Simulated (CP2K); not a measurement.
# Inner-shell spectrum of isocyanoacetylene, part 2 of 3

Aim: the absorption lines of gas-phase isocyanoacetylene (C K and N K edges), atom by atom, and how they depend on functional, basis and the core-level correction.

CP2K 2026.2; core excitations of isocyanoacetylene by linear-response TDDFT with core-valence separation.

So far. Step 2 (Relaxing the start structure): The optimisation converged. Bond lengths (Å): C1–N2 1.195, N2–C3 1.308, C3–C4 1.214, C–H 1.070.

**4. GW2X correction, C K edge**

Level of this step: core excitations by linear-response TDDFT with core-valence separation, all-electron GAPW, PBEh(45%), GW2X correction of the core level (CP2K).

Changed: GW2X switched on. The orbitals of the earlier run with this functional and basis are copied in, so most of the SCF is skipped.

File run.inp:

```
&GLOBAL
  PROJECT mol
  RUN_TYPE ENERGY
  PRINT_LEVEL LOW
  PREFERRED_DIAG_LIBRARY SCALAPACK
&END GLOBAL
&FORCE_EVAL
  &DFT
    BASIS_SET_FILE_NAME EMSL_BASIS_SETS
    POTENTIAL_FILE_NAME POTENTIAL
    AUTO_BASIS RI_XAS MEDIUM
    CHARGE 0
    &MGRID
      CUTOFF 300
      REL_CUTOFF 50
      NGRIDS 5
    &END MGRID
    &QS
      METHOD GAPW
    &END QS
    &POISSON
      PERIODIC NONE
      PSOLVER WAVELET
    &END POISSON
    &SCF
      SCF_GUESS RESTART
      EPS_SCF 1.0E-07
      MAX_SCF 60
    &END SCF
    &XC
      &XC_FUNCTIONAL
        &HYB_GGA_XC_PBEH
          _BETA 0.45
        &END HYB_GGA_XC_PBEH
      &END XC_FUNCTIONAL
      &HF
        FRACTION 0.45
        &MEMORY
          MAX_MEMORY 4800
        &END MEMORY
      &END HF
    &END XC
    &XAS_TDP
      &DONOR_STATES
        DEFINE_EXCITED BY_INDEX
        ATOM_LIST 1 3 4
        STATE_TYPES 1s 1s 1s
        N_SEARCH 4
        LOCALIZE
      &END DONOR_STATES
      TAMM_DANCOFF T
      N_EXCITED 30
      GRID C 150 200
      &KERNEL
        RI_REGION 3
        &XC_FUNCTIONAL
          &HYB_GGA_XC_PBEH
            _BETA 0.45
          &END HYB_GGA_XC_PBEH
        &END XC_FUNCTIONAL
        &EXACT_EXCHANGE
          FRACTION 0.45
        &END EXACT_EXCHANGE
      &END KERNEL
      &GW2X
      &END GW2X
    &END XAS_TDP
    &LOCALIZE
    &END LOCALIZE
  &END DFT
  &SUBSYS
    &CELL
      ABC 13 13 13
      PERIODIC NONE
    &END CELL
    &TOPOLOGY
      &CENTER_COORDINATES
      &END CENTER_COORDINATES
    &END TOPOLOGY
    &COORD
      C     2.226349   -0.078885   -0.995305
      N     1.136184   -0.040855   -0.507380
      C    -0.057149    0.000628    0.025805
      C    -1.164467    0.041267    0.520857
      H    -2.140917    0.077844    0.956022
    &END COORD
    &KIND C
      BASIS_SET aug-cc-pVTZ
      POTENTIAL ALL
    &END KIND
    &KIND N
      BASIS_SET aug-cc-pVTZ
      POTENTIAL ALL
    &END KIND
    &KIND H
      BASIS_SET aug-cc-pVTZ
      POTENTIAL ALL
    &END KIND
  &END SUBSYS
&END FORCE_EVAL
```

Command:

```bash
$ OMP_NUM_THREADS=2 cp2k.psmp -i run.inp -o run.out
```

Numbers of over 12 decimals in the logs are rounded to 6 here.

What it wrote:

```text
 [... SCF ...]
 Total energy:                                              -169.384017
 [...]
  # Start of calculations for donor state of type 1s for atom   3 of kind C
    The following localized MO(s) have been associated with the donor state(s)
    based on the overlap with the components of a minimal STO basis:
                                             Spin   MO index     overlap(sum)
                                                1          3          1.01833
    The next best overlap for spin 1 is 0.00000 for MO with index    1
    Mulliken population analysis retricted to the associated MO(s) yields:
                                                  Spin  MO index     charge
                                                     1         3      1.021
    - GW2X correction for donor MO with spin  1 and MO index    3:
                             iteration                convergence (eV)
                                     1                       12.395151
                                     2                        2.389788
                                     3                        0.052122
                                     4                        0.000072
      Final GW2X shift for this donor MO (eV):   4.246172
    Calculations done:
    First singlet XAS excitation energy (eV):                286.759105
    Ionization potentials for XPS (GW2X):                    292.323402
  # Start of calculations for donor state of type 1s for atom   4 of kind C
    The following localized MO(s) have been associated with the donor state(s)
    based on the overlap with the components of a minimal STO basis:
                                             Spin   MO index     overlap(sum)
                                                1          4          1.01854
    The next best overlap for spin 1 is 0.00000 for MO with index    1
    Mulliken population analysis retricted to the associated MO(s) yields:
                                                  Spin  MO index     charge
                                                     1         4      1.021
    - GW2X correction for donor MO with spin  1 and MO index    4:
                             iteration                convergence (eV)
[...]
Final GW2X shift for this donor MO (eV):   3.989951
    Calculations done:
    First singlet XAS excitation energy (eV):                285.239770
    Ionization potentials for XPS (GW2X):                    291.006530
  # Computing the RI 3-center Exchange integrals for batch    2(/   2) of 1 atoms of kind: C
  # Start of calculations for donor state of type 1s for atom   1 of kind C
    The following localized MO(s) have been associated with the donor state(s)
    based on the overlap with the components of a minimal STO basis:
                                             Spin   MO index     overlap(sum)
                                                1          2          1.01924
    The next best overlap for spin 1 is 0.00000 for MO with index    1
    Mulliken population analysis retricted to the associated MO(s) yields:
                                                  Spin  MO index     charge
                                                     1         2      1.022
    - GW2X correction for donor MO with spin  1 and MO index    2:
                             iteration                convergence (eV)
[...]
3                        0.136077
                                     4                        0.000107
      Final GW2X shift for this donor MO (eV):   5.379031
    Calculations done:
    First singlet XAS excitation energy (eV):                286.361089
    Ionization potentials for XPS (GW2X):                    293.604124
  !===========================================================================!
  !     End of TDDFPT driven X-rays absorption spectroscopy calculations      !
  !===========================================================================!
 ENERGY| Total FORCE_EVAL ( QS ) energy [hartree]           -168.558465
```

Run time: 47 s. Hardware: 2 threads of Arm Neoverse V1, shared host; peak memory 2.8 GiB.

The closing ENERGY line (-168.558 Ha) differs from the SCF total energy (-169.384 Ha); it is printed after the GW2X step and isn't used here.

Against PBEh(45%) in aug-cc-pVTZ, the leading lines move by +5.38 eV (C1, to 286.36), +4.25 eV (C3, to 286.76) and +3.99 eV (C4, to 285.24).

| atom | GW2X shift (eV) | core ionisation energy (eV) | leading line (eV) | term value (eV) |
| --- | --- | --- | --- | --- |
| C1 | 5.38 | 293.60 | 286.36 | 7.24 |
| C3 | 4.25 | 292.32 | 286.76 | 5.56 |
| C4 | 3.99 | 291.01 | 285.24 | 5.77 |

**5. N K edge, PBEh(45%), aug-cc-pVTZ**

One atom of each bonding pattern is excited: N2 (bonded to 2 C).

Edit run.inp of step 4 so:

```diff
@@ -45,4 +45,4 @@
         DEFINE_EXCITED BY_INDEX
-        ATOM_LIST 1 3 4
-        STATE_TYPES 1s 1s 1s
+        ATOM_LIST 2
+        STATE_TYPES 1s
         N_SEARCH 4
@@ -52,3 +52,3 @@
       N_EXCITED 30
-      GRID C 150 200
+      GRID N 150 200
       &KERNEL
@@ -64,4 +64,2 @@
       &END KERNEL
-      &GW2X
-      &END GW2X
     &END XAS_TDP
```

What it wrote:

```text
 [... SCF ...]
 Total energy:                                              -169.384017
 [...]
  # Start of calculations for donor state of type 1s for atom   2 of kind N
    The following localized MO(s) have been associated with the donor state(s)
    based on the overlap with the components of a minimal STO basis:
                                             Spin   MO index     overlap(sum)
                                                1          1          1.00760
    The next best overlap for spin 1 is 0.00000 for MO with index    1
    Mulliken population analysis retricted to the associated MO(s) yields:
                                                  Spin  MO index     charge
                                                     1         1      1.009
    Calculations done:
    First singlet XAS excitation energy (eV):                396.767676
  !===========================================================================!
  !     End of TDDFPT driven X-rays absorption spectroscopy calculations      !
  !===========================================================================!
 ENERGY| Total FORCE_EVAL ( QS ) energy [hartree]           -169.384017
```

It took 31 s on 2 threads; peak memory 2.5 GiB.

207 basis functions. The leading line of an atom is its first one with 35 % of the strongest within 2.5 eV of its lowest line over the strength cut. The first lines with a strength over 0.0015, states within 0.01 eV together:

| atom | energy (eV) | states | strength, one atom |
| --- | --- | --- | --- |
| N2 (bonded to 2 C) | 396.77 | 2 | 0.0559 |
|  | 400.74 | 1 | 0.0025 |
|  | 400.96 | 2 | 0.0461 |
|  | 401.71 | 1 | 0.0030 |
|  | 402.24 | 1 | 0.0055 |
|  | 402.67 | 1 | 0.0074 |
|  | 403.56 | 2 | 0.0086 |

On this uncorrected scale the thresholds (GW2X ionisation energy less its shift, from the run below) lie at N2 402.6 eV; lines above them are discretised continuum.

Broadened with Gaussians of full width 0.5 eV, alike atoms added (oscillator strength per eV; rows of zeros left out):

| E (eV) | sum |
| --- | --- |
| 396.25 | 0.006 |
| 396.50 | 0.048 |
| 396.75 | 0.104 |
| 397.00 | 0.058 |
| 397.25 | 0.008 |
| 400.25 | 0.001 |
| 400.50 | 0.011 |
| 400.75 | 0.059 |
| 401.00 | 0.086 |
| 401.25 | 0.034 |
| 401.50 | 0.007 |
| 401.75 | 0.007 |
| 402.00 | 0.009 |
| 402.25 | 0.014 |
| 402.50 | 0.015 |
| 402.75 | 0.013 |
| 403.00 | 0.005 |
| 403.25 | 0.007 |
| 403.50 | 0.018 |
| 403.75 | 0.012 |
| 404.00 | 0.003 |
| 405.00 | 0.001 |
| 405.25 | 0.003 |
| 405.50 | 0.007 |
| 405.75 | 0.004 |
| 406.00 | 0.001 |
| 406.75 | 0.001 |
| 407.00 | 0.004 |
| 407.25 | 0.003 |
| 407.50 | 0.001 |
| 408.00 | 0.002 |
| 408.25 | 0.003 |
| 408.50 | 0.003 |
| 408.75 | 0.004 |
| 409.00 | 0.003 |
| 409.25 | 0.001 |
| 409.50 | 0.005 |
| 409.75 | 0.011 |

**6. GW2X correction, N K edge**

Changed: GW2X switched on. The orbitals of the earlier run with this functional and basis are copied in, so most of the SCF is skipped.

Edit run.inp of step 5 so:

```diff
@@ -64,2 +64,4 @@
       &END KERNEL
+      &GW2X
+      &END GW2X
     &END XAS_TDP
```

What it wrote:

```text
 [... SCF ...]
 Total energy:                                              -169.384017
 [...]
  # Start of calculations for donor state of type 1s for atom   2 of kind N
    The following localized MO(s) have been associated with the donor state(s)
    based on the overlap with the components of a minimal STO basis:
                                             Spin   MO index     overlap(sum)
                                                1          1          1.00760
[...]
4                        0.000053
      Final GW2X shift for this donor MO (eV):   3.520338
    Calculations done:
    First singlet XAS excitation energy (eV):                400.288014
    Ionization potentials for XPS (GW2X):                    406.112002
  !===========================================================================!
  !     End of TDDFPT driven X-rays absorption spectroscopy calculations      !
  !===========================================================================!
 ENERGY| Total FORCE_EVAL ( QS ) energy [hartree]           -168.558465
```

Wall time 34 s (2 threads); peak memory 2.7 GiB.

The closing ENERGY line (-168.558 Ha) differs from the SCF total energy (-169.384 Ha); it is printed after the GW2X step and isn't used here.

Against PBEh(45%) in aug-cc-pVTZ, the leading line moves by +3.52 eV, to 400.29 eV.

| atom | GW2X shift (eV) | core ionisation energy (eV) | leading line (eV) | term value (eV) |
| --- | --- | --- | --- | --- |
| N2 | 3.52 | 406.11 | 400.29 | 5.82 |

**7. Another functional, C K edge**

Changed: functional from PBEh(45%) to PBEh(60%).

File run.inp:

```
&GLOBAL
  PROJECT mol
  RUN_TYPE ENERGY
  PRINT_LEVEL LOW
  PREFERRED_DIAG_LIBRARY SCALAPACK
&END GLOBAL
&FORCE_EVAL
  &DFT
    BASIS_SET_FILE_NAME EMSL_BASIS_SETS
    POTENTIAL_FILE_NAME POTENTIAL
    AUTO_BASIS RI_XAS MEDIUM
    CHARGE 0
    &MGRID
      CUTOFF 300
      REL_CUTOFF 50
      NGRIDS 5
    &END MGRID
    &QS
      METHOD GAPW
    &END QS
    &POISSON
      PERIODIC NONE
      PSOLVER WAVELET
    &END POISSON
    &SCF
      SCF_GUESS ATOMIC
      EPS_SCF 1.0E-07
      MAX_SCF 60
    &END SCF
    &XC
      &XC_FUNCTIONAL
        &HYB_GGA_XC_PBEH
          _BETA 0.60
        &END HYB_GGA_XC_PBEH
      &END XC_FUNCTIONAL
      &HF
        FRACTION 0.6
        &MEMORY
          MAX_MEMORY 4800
        &END MEMORY
      &END HF
    &END XC
    &XAS_TDP
      &DONOR_STATES
        DEFINE_EXCITED BY_INDEX
        ATOM_LIST 1 3 4
        STATE_TYPES 1s 1s 1s
        N_SEARCH 4
        LOCALIZE
      &END DONOR_STATES
      TAMM_DANCOFF T
      N_EXCITED 30
      GRID C 150 200
      &KERNEL
        RI_REGION 3
        &XC_FUNCTIONAL
          &HYB_GGA_XC_PBEH
            _BETA 0.60
          &END HYB_GGA_XC_PBEH
        &END XC_FUNCTIONAL
        &EXACT_EXCHANGE
          FRACTION 0.6
        &END EXACT_EXCHANGE
      &END KERNEL
    &END XAS_TDP
    &LOCALIZE
    &END LOCALIZE
  &END DFT
  &SUBSYS
    &CELL
      ABC 13 13 13
      PERIODIC NONE
    &END CELL
    &TOPOLOGY
      &CENTER_COORDINATES
      &END CENTER_COORDINATES
    &END TOPOLOGY
    &COORD
      C     2.226349   -0.078885   -0.995305
      N     1.136184   -0.040855   -0.507380
      C    -0.057149    0.000628    0.025805
      C    -1.164467    0.041267    0.520857
      H    -2.140917    0.077844    0.956022
    &END COORD
    &KIND C
      BASIS_SET aug-cc-pVTZ
      POTENTIAL ALL
    &END KIND
    &KIND N
      BASIS_SET aug-cc-pVTZ
      POTENTIAL ALL
    &END KIND
    &KIND H
      BASIS_SET aug-cc-pVTZ
      POTENTIAL ALL
    &END KIND
  &END SUBSYS
&END FORCE_EVAL
```

What it wrote:

```text
 [... SCF ...]
 Total energy:                                              -169.387088
 [...]
  # Start of calculations for donor state of type 1s for atom   3 of kind C
    The following localized MO(s) have been associated with the donor state(s)
    based on the overlap with the components of a minimal STO basis:
                                             Spin   MO index     overlap(sum)
                                                1          3          1.01367
[...]
Mulliken population analysis retricted to the associated MO(s) yields:
                                                  Spin  MO index     charge
                                                     1         2      1.016
    Calculations done:
    First singlet XAS excitation energy (eV):                284.603287
  !===========================================================================!
  !     End of TDDFPT driven X-rays absorption spectroscopy calculations      !
  !===========================================================================!
 ENERGY| Total FORCE_EVAL ( QS ) energy [hartree]           -169.387088
```

Run time: 89 s. Hardware: 2 threads; peak memory 2.5 GiB.

Against PBEh(45%) in aug-cc-pVTZ, the leading lines move by +3.62 eV (C1, to 284.60), +4.16 eV (C3, to 286.67) and +4.07 eV (C4, to 285.32); the strength of C1's goes from 0.1468 to 0.1706. The next line of C1 over the strength cut lies 7.05 eV higher, against 6.56.

**8. Another basis, C K edge**

Changed: basis from aug-cc-pVTZ to aug-cc-pVDZ.

File run.inp:

```
&GLOBAL
  PROJECT mol
  RUN_TYPE ENERGY
  PRINT_LEVEL LOW
  PREFERRED_DIAG_LIBRARY SCALAPACK
&END GLOBAL
&FORCE_EVAL
  &DFT
    BASIS_SET_FILE_NAME EMSL_BASIS_SETS
    POTENTIAL_FILE_NAME POTENTIAL
    AUTO_BASIS RI_XAS MEDIUM
    CHARGE 0
    &MGRID
      CUTOFF 300
      REL_CUTOFF 50
      NGRIDS 5
    &END MGRID
    &QS
      METHOD GAPW
    &END QS
    &POISSON
      PERIODIC NONE
      PSOLVER WAVELET
    &END POISSON
    &SCF
      SCF_GUESS ATOMIC
      EPS_SCF 1.0E-07
      MAX_SCF 60
    &END SCF
    &XC
      &XC_FUNCTIONAL
        &HYB_GGA_XC_PBEH
          _BETA 0.45
        &END HYB_GGA_XC_PBEH
      &END XC_FUNCTIONAL
      &HF
        FRACTION 0.45
        &MEMORY
          MAX_MEMORY 4800
        &END MEMORY
      &END HF
    &END XC
    &XAS_TDP
      &DONOR_STATES
        DEFINE_EXCITED BY_INDEX
        ATOM_LIST 1 3 4
        STATE_TYPES 1s 1s 1s
        N_SEARCH 4
        LOCALIZE
      &END DONOR_STATES
      TAMM_DANCOFF T
      N_EXCITED 30
      GRID C 150 200
      &KERNEL
        RI_REGION 3
        &XC_FUNCTIONAL
          &HYB_GGA_XC_PBEH
            _BETA 0.45
          &END HYB_GGA_XC_PBEH
        &END XC_FUNCTIONAL
        &EXACT_EXCHANGE
          FRACTION 0.45
        &END EXACT_EXCHANGE
      &END KERNEL
    &END XAS_TDP
    &LOCALIZE
    &END LOCALIZE
  &END DFT
  &SUBSYS
    &CELL
      ABC 13 13 13
      PERIODIC NONE
    &END CELL
    &TOPOLOGY
      &CENTER_COORDINATES
      &END CENTER_COORDINATES
    &END TOPOLOGY
    &COORD
      C     2.226349   -0.078885   -0.995305
      N     1.136184   -0.040855   -0.507380
      C    -0.057149    0.000628    0.025805
      C    -1.164467    0.041267    0.520857
      H    -2.140917    0.077844    0.956022
    &END COORD
    &KIND C
      BASIS_SET aug-cc-pVDZ
      POTENTIAL ALL
    &END KIND
    &KIND N
      BASIS_SET aug-cc-pVDZ
      POTENTIAL ALL
    &END KIND
    &KIND H
      BASIS_SET aug-cc-pVDZ
      POTENTIAL ALL
    &END KIND
  &END SUBSYS
&END FORCE_EVAL
```

What it wrote:

```text
 [... SCF ...]
 Total energy:                                              -169.345774
 [...]
  # Start of calculations for donor state of type 1s for atom   3 of kind C
    The following localized MO(s) have been associated with the donor state(s)
    based on the overlap with the components of a minimal STO basis:
                                             Spin   MO index     overlap(sum)
                                                1          3          1.00013
[...]
Mulliken population analysis retricted to the associated MO(s) yields:
                                                  Spin  MO index     charge
                                                     1         2      1.003
    Calculations done:
    First singlet XAS excitation energy (eV):                281.394630
  !===========================================================================!
  !     End of TDDFPT driven X-rays absorption spectroscopy calculations      !
  !===========================================================================!
 ENERGY| Total FORCE_EVAL ( QS ) energy [hartree]           -169.345774
```

Wall time 53 s (2 threads); peak memory 1.3 GiB; 87 s of CPU time.

Against PBEh(45%) in aug-cc-pVTZ, the leading lines move by +0.41 eV (C1, to 281.39), +0.45 eV (C3, to 282.96) and +0.53 eV (C4, to 281.78); the strength of C1's goes from 0.1468 to 0.1405.

| atom | energy (eV) | states | strength, one atom |
| --- | --- | --- | --- |
| C1 (bonded to N) | 281.39 | 2 | 0.1405 |
|  | 287.98 | 2 | 0.0043 |
|  | 288.59 | 2 | 0.0072 |
|  | 289.61 | 1 | 0.0018 |
| C3 (bonded to C and N) | 282.96 | 2 | 0.0740 |
|  | 287.03 | 2 | 0.0447 |
|  | 287.99 | 1 | 0.0106 |
|  | 288.56 | 1 | 0.0016 |
| C4 (bonded to C and H) | 281.78 | 2 | 0.0908 |
|  | 285.06 | 1 | 0.0059 |
|  | 285.77 | 1 | 0.0060 |
|  | 286.69 | 2 | 0.0156 |

(Continued in part 3 of 3.)

[Banner, clock and machine lines of the logs are left out without a mark of their own.]

[Logs are printed without paths, hosts, clocks, repeated set-up lines and the standing remarks that a program may print on its own settings, such as how far it seeks lower states.]

[Hosts, paths, dates, database ids (printed as entryN), source tags and the programs' standing remarks are cut or masked in the printed files.]
